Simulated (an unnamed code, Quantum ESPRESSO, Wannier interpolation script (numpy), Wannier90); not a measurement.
# Berry curvature and Hall response of 1 ML V on Au(001), 1 substrate layers, part 3 of 3

Aim: the intrinsic anomalous Hall and Nernst conductivities of 1 ML V on Au(001), 1 substrate layers, and how far they are converged.

Quantum ESPRESSO and Wannier90; PBE, plane waves, spinors with spin–orbit coupling; Wannier interpolation.

So far. Step 2 (The state with spin–orbit coupling): The run ends ferromagnetic, in the typed pattern.

### Step 9. Sums over the zone

Level of this step: Wannier interpolation of PBE plane-wave DFT on spinors with spin-orbit coupling, PseudoDojo norm-conserving fully relativistic potentials; rigid bands, intrinsic parts; majority spin along the axis (Wannier interpolation script (numpy)).

Now the model is summed over the zone. Several meshes show the convergence; the finer ones use the symmetry of the state to skip equivalent points.

A script takes Wannier90's subspace and gauge as they are, with no iterations of its own, and reads the exact spin matrices. Pairs of states closer than 0.02 eV are damped in the spin and orbital sums (the key broadening serves the optics alone). Meshes are rounded to multiples of the Wannier mesh, and the results are averaged over the point group, which imposes its zeros and equalities. The key l_leaves_out drops the listed p shells from the orbital operator. The cell holds 15.9 Å along the normal, vacuum included. Logs give S/cm of that cell; tables and results give the sheet's conductance, and components with a current or field along the normal have no meaning. The axis is that of the majority spin, which the programs print as a positive magnetization.

Contents of berry.in:

```
seed = w
model = wannier90
reduce_mesh = true
fermi_energy = 1.21993
temperature = 300
threads = 2
electrons = 16
moments = 0.000 0.000 0.068  0.000 -0.000 2.520
meshes = 55 55 1  120 120 1  180 180 1
outer_window = -6.64 37.46
frozen_window = -6.64 4.22
l_leaves_out = 2 5  # p shells of the metals
broadening = 0.1
plane = -0.5 -0.5 -0.0  1 0 0  0 1 0
plane_points = 61
node_window = 0.2
node_mesh = 14
```

Launch:

```
> python berry.py berry.in
```

What it wrote:

```text
Wannier interpolation of Berry-phase quantities

 bands 160, functions 36, k-points 25 (5 5 1), neighbours 6
 states in the outer window: 136 to 159; frozen: 21 to 26
 subspace: Omega_I = 30.8406 A^2 [...]; least singular value of the projections 1.95e-01; [...]; share on the trial orbitals 0.9814
 total spread 39.5529 A^2
   n      centre (A)                     spread (A^2)
   1   -0.3353    0.3989    7.3751     1.1045
   2   -0.1599    0.1394    7.4639     0.9860
   3   -0.2850    0.3095    6.2143     1.3707
   4   -0.2756    0.2747    6.2311     1.2783
   5    0.4218    0.1070    6.5481     1.2110
   6    0.4914    0.1413    6.5513     1.1893
[...]
sums are averaged over 8 operations of the point group (4 with time reversal)
 Fermi level of the model for 16 electrons at 300 K: 1.2424 eV (+22 meV from the typed one)
 model ready after 3 s

 anomalous Hall conductivity at the Fermi level (S/cm)
   mesh            T = 0: yz          zx          xy    |  T: yz          zx          xy       seconds   points summed
   55   55    1          0.0         0.0        97.0  |         0.0         0.0        35.4       3.5      3025
  120  120    1          0.0         0.0      -115.6  |         0.0         0.0        25.7       2.7      2275
  180  180    1          0.0         0.0       -68.3  |         0.0         0.0         8.0       5.6      4750
 mesh 55 55 1: spin Hall z:xy x:yz y:zx     113.8       6.8     -62.5; orbital     838.7    -222.6     -18.9; Nernst   0.000   0.000   1.501
 mesh 120 120 1: spin Hall z:xy x:yz y:zx     111.1       6.6     -58.9; orbital     844.2    -222.7     -19.5; Nernst   0.000   0.000   1.313
 mesh 180 180 1: spin Hall z:xy x:yz y:zx     109.2       6.6     -59.0; orbital     842.8    -222.7     -19.7; Nernst   0.000   0.000   1.428
 largest part removed by the averaging on the shifted mesh 55 55 1 (noise of model and mesh): ahc 0, shc 11, ohc 12

 at the Fermi level, T = 300 K: states below 16.000, density of states 3.437 /eV a cell
 anomalous Nernst conductivity yz zx xy (A/(m K)):     0.000     0.000     1.428
 plasma energies xx yy zz (eV):    2.559    2.559    0.000
 spin moment of the model (muB):    0.000    0.000    3.150
 orbital moment about the atoms (muB):   0.0000   0.0000  -0.0137
 spin Hall conductivity ((hbar/e) S/cm); rows current, columns field
   x         0.0        0.0        0.0
             0.0        0.0        6.6
             0.0       59.0        0.0
   y         0.0        0.0       -6.6
             0.0        0.0        0.0
           -59.0        0.0        0.0
   z         0.0      109.2        0.0
          -109.2        0.0        0.0
             0.0        0.0        0.0
 orbital (atom-centred) Hall conductivity ((hbar/e) S/cm); rows current, columns field
   x         0.0        0.0        0.0
             0.0        0.0     -222.7
             0.0       19.7        0.0
   y         0.0        0.0      222.7
             0.0        0.0        0.0
           -19.7        0.0        0.0
   z         0.0      842.8        0.0
          -842.8        0.0        0.0
             0.0        0.0        0.0
 Berry curvature dipole D_ab:   0.0000  -0.0142   0.0000   0.0142   0.0000   0.0000   0.0000   0.0000   0.0000

[...]
curvature map on 61 x 61 points: largest |Omega| x y z (A^2)       23.1       29.9      444.9

 touching points of neighbouring bands within 0.2 eV: 0 found (1 s; the search isn't exhaustive)
    k (fractional)              lower band  E-EF (eV)  Chern number

 done after 19 s
```

Run time: 19 s. Hardware: 2 threads of Arm Neoverse V2, shared host; peak memory 0.34 GiB.

Counting electrons on the dense mesh moves the Fermi energy by +22 meV from the typed one; the mesh and smearing of the self-consistent run and the miss of the model all enter. All sums of the script use the moved value.

The model follows the run's bands within 1.5 eV of the Fermi energy to 20 meV r.m.s. and 141 meV at worst, inside the 50 and 400 meV that were set as limits.

On the meshes from coarse to fine the Hall conductance at 300 K reads 0.145, 0.106 and 0.033 e²/h. The value is small, and the last step changes it by about 0.07.

On the meshes from coarse to fine the spin Hall component z:xy at 300 K reads 0.467, 0.456 and 0.448 (hbar/e) e²/h. The last step changes it by about 2 %, in the same direction as the step before and not much less, so it is still drifting.

T = 300 K, mesh [180, 180, 1]. The anomalous Hall conductivity, xy by shift of the Fermi energy, zero at the neutral filling:

shift of the Fermi energy (eV), anomalous Hall conductivity, xy (e²/h) and a bar from the least value:
```
    -1.50       0.46 ############################
    -1.40       0.52 ############################
    -1.30      -0.57 ######################
    -1.20      -1.22 ##################
    -1.10       0.55 #############################
    -1.00      -1.76 ##############
    -0.90      -2.78 ########
    -0.80      -2.14 ############
    -0.65       0.20 ##########################
    -0.55       0.30 ###########################
    -0.45       0.23 ###########################
    -0.35      -0.11 #########################
    -0.25      -0.56 ######################
    -0.15      -0.01 #########################
    -0.05       0.53 ############################
     0.00       0.03 #########################
     0.05      -0.35 #######################
     0.15      -2.40 ###########
     0.25      -3.52 ####
     0.35      -4.14 
     0.45      -1.96 #############
     0.55       0.79 ##############################
     0.65       0.26 ###########################
     0.80       0.19 ##########################
     0.90       0.34 ###########################
     1.00       0.38 ###########################
     1.10      -0.09 #########################
     1.20       0.20 ##########################
     1.30       0.32 ###########################
     1.40      -0.14 ########################
     1.50      -0.42 #######################
```

T = 300 K, mesh [180, 180, 1]. Anomalous Nernst conductivity, xy against shift of the Fermi energy, zero at the neutral filling:

shift of the Fermi energy (eV), anomalous Nernst conductivity, xy (nA/K) and a bar from the least value:
```
    -1.50      -0.82 #################
    -1.40       1.16 #####################
    -1.30       4.30 ###########################
    -1.20      -3.27 ############
    -1.10       0.77 ####################
    -1.00       5.68 ##############################
    -0.90       0.18 ###################
    -0.80      -2.00 ###############
    -0.65      -2.71 ##############
    -0.55       0.28 ###################
    -0.45       0.34 ####################
    -0.35       1.88 #######################
    -0.25      -1.30 ################
    -0.15      -2.65 ##############
    -0.05       2.27 #######################
     0.00       2.27 #######################
     0.05       3.58 ##########################
     0.15       4.95 #############################
     0.25       3.02 #########################
     0.35      -0.25 ##################
     0.45      -9.63 
     0.55      -2.70 ##############
     0.65       0.38 ####################
     0.80       1.12 #####################
     0.90      -1.39 ################
     1.00       1.11 #####################
     1.10       0.39 ####################
     1.20      -1.38 ################
     1.30       1.37 ######################
     1.40       0.76 ####################
     1.50       0.81 ####################
```

Bands and moments of 0 K. Table of anomalous Nernst conductivity, xy by T:

```tsv
T (K)	anomalous Nernst conductivity, xy (nA/K)
50	0.195
100	0.054
150	0.348
200	0.955
300	2.27
400	3.27
500	3.99
```

T = 300 K, mesh [180, 180, 1]. The spin Hall conductivity, z:xy by shift of the Fermi energy, zero at the neutral filling:

shift of the Fermi energy (eV), spin Hall conductivity, z:xy ((hbar/e) e²/h) and a bar from the least value:
```
    -1.50       0.23 ##########
    -1.40       0.28 ###########
    -1.30       0.39 ############
    -1.20       0.68 #################
    -1.10       0.51 ##############
    -1.00       1.18 ########################
    -0.90       1.54 #############################
    -0.80       0.77 ##################
    -0.65       0.41 #############
    -0.55       0.26 ##########
    -0.45       0.36 ############
    -0.35       0.80 ##################
    -0.25       1.40 ###########################
    -0.15       0.77 ##################
    -0.05       0.39 ############
     0.00       0.45 #############
     0.05       0.55 ###############
     0.15       0.97 #####################
     0.25       1.60 ##############################
     0.35       1.54 #############################
     0.45       0.81 ##################
     0.55       0.57 ###############
     0.65       0.54 ##############
     0.80       0.47 #############
     0.90       0.53 ##############
     1.00       0.47 #############
     1.10       0.21 ##########
     1.20      -0.15 ####
     1.30      -0.44 
     1.40      -0.26 ###
     1.50      -0.19 ####
```

Sign(Ω) log10(1 + |Ω|/Å²), Ω along z of the filled states over k along [1.0, 0.0, 0.0] and k along [0.0, 1.0, 0.0].

Ten even steps from '_' (-1.24) to '@' (1.55), each cell a mean:
```
======++****--::..__--====++::::++====--__..::--****++======
====++++##++------==++======::::======++==------++##++++====
++++++**##----====++++**==--------==++++======----##++++++++
######++==..::----======::::------::======----::..==++######
==------::==++++++++++====--==========++++**++++==::----====
::----------##@@@@##++++==============++##@@@@##----------::
__--====----##%%@@%%++================++%%@@@@##----====--__
..--++++====++++**++====================++**++++====++++==..
++--==++++================++++++++==========++====++++++--++
++====----..==========++============++++====++==::----==++++
--::::----============++============++++==========------::--
--::::----============++============++++==========----::::--
++==------::==========++============++++====++==::------==++
++--==++++==++++==--======++++++++========++++++==++++==--==
..==++++====**++**++======++++++++++====++**++**====++++==..
__--========##@@@@%%++================++%%@@@@##========--__
::----==--==##@@@@##++++++++++++++++++++##@@@@##======----::
==------::==++++**++++================++++****++==::----====
######++==..::----======::------::::======----::..==**######
++++++++##------====++++==--------==++++======----##++++++++
==++++++##++------==++======::::==========------++##++++++==
======++****--::..__--====++::::++++==--__..::--****++======
```
Columns: k along [1.0, 0.0, 0.0] from -0.5 to 0.5; rows upwards: k along [0.0, 1.0, 0.0] from -0.5 to 0.5.

### Step 10. Outcome

```yaml
state: ferromagnetic
anomalous_hall_conductivity_at_300_k_sigma_xy: 0.033 e²/h
anomalous_nernst_conductivity_at_300_k_alpha_xy: 2.27 nA/K
spin_hall_conductivity_z_xy_spin_current_field_at_300_k: 0.448 (hbar/e) e²/h
wannier_functions: 36, miss along the path 20 meV r.m.s. near the Fermi energy
```

What this shows: At 300 K the intrinsic Hall conductivity of the sheet is 0.033 e²/h (in doubt, see below). The spin Hall conductivity z:xy is 0.448 (hbar/e) e²/h. Within ±1.0 eV this spin Hall component is largest in size, about 1.7, with the Fermi energy shifted by 0.30 eV; away from zero shift the mesh wasn't checked. In doubt: the Hall value (not converged in the mesh). A shift of the Fermi energy by ±0.1 eV moves the largest component between -1.26 and 0.655 e²/h, so doping, disorder or another functional can change it much. The curve is so steep there that the model's miss of 20 meV alone stands for about 0.18 e²/h. The curvature is concentrated in small spots (up to 445 Å² on the map), which is why the sums need dense meshes. In the results only the spin Hall component with the spin along the moments is given; where spin–orbit splittings are small, it also hangs on the damping of close pairs (0.02 eV here). Only the intrinsic part is computed; wherever there are carriers, scattering adds side-jump and skew parts of either sign. The typed magnetic state was kept; it was not shown to be the lowest, and a real sample may order otherwise. The atoms were not relaxed.

[Logs and program files are shortened in this print: banners, set-up blocks, solver, clock and traceback lines can be left out without a mark of their own.]

[Logs are printed without paths, hosts, clocks, repeated set-up lines and the standing remarks that a program may print on its own settings, such as how far it seeks lower states.]

[Hosts, paths, dates, database ids (printed as entryN), source tags and the programs' standing remarks are cut or masked in the printed files.]

[Where a cell is said to come from a database of computed structures, the database is the Materials Project.]

[Lattice constants of own cells that a recipe calls measured were typed without a cited source.]

[This study's Quantum ESPRESSO runs used version 7.5.]
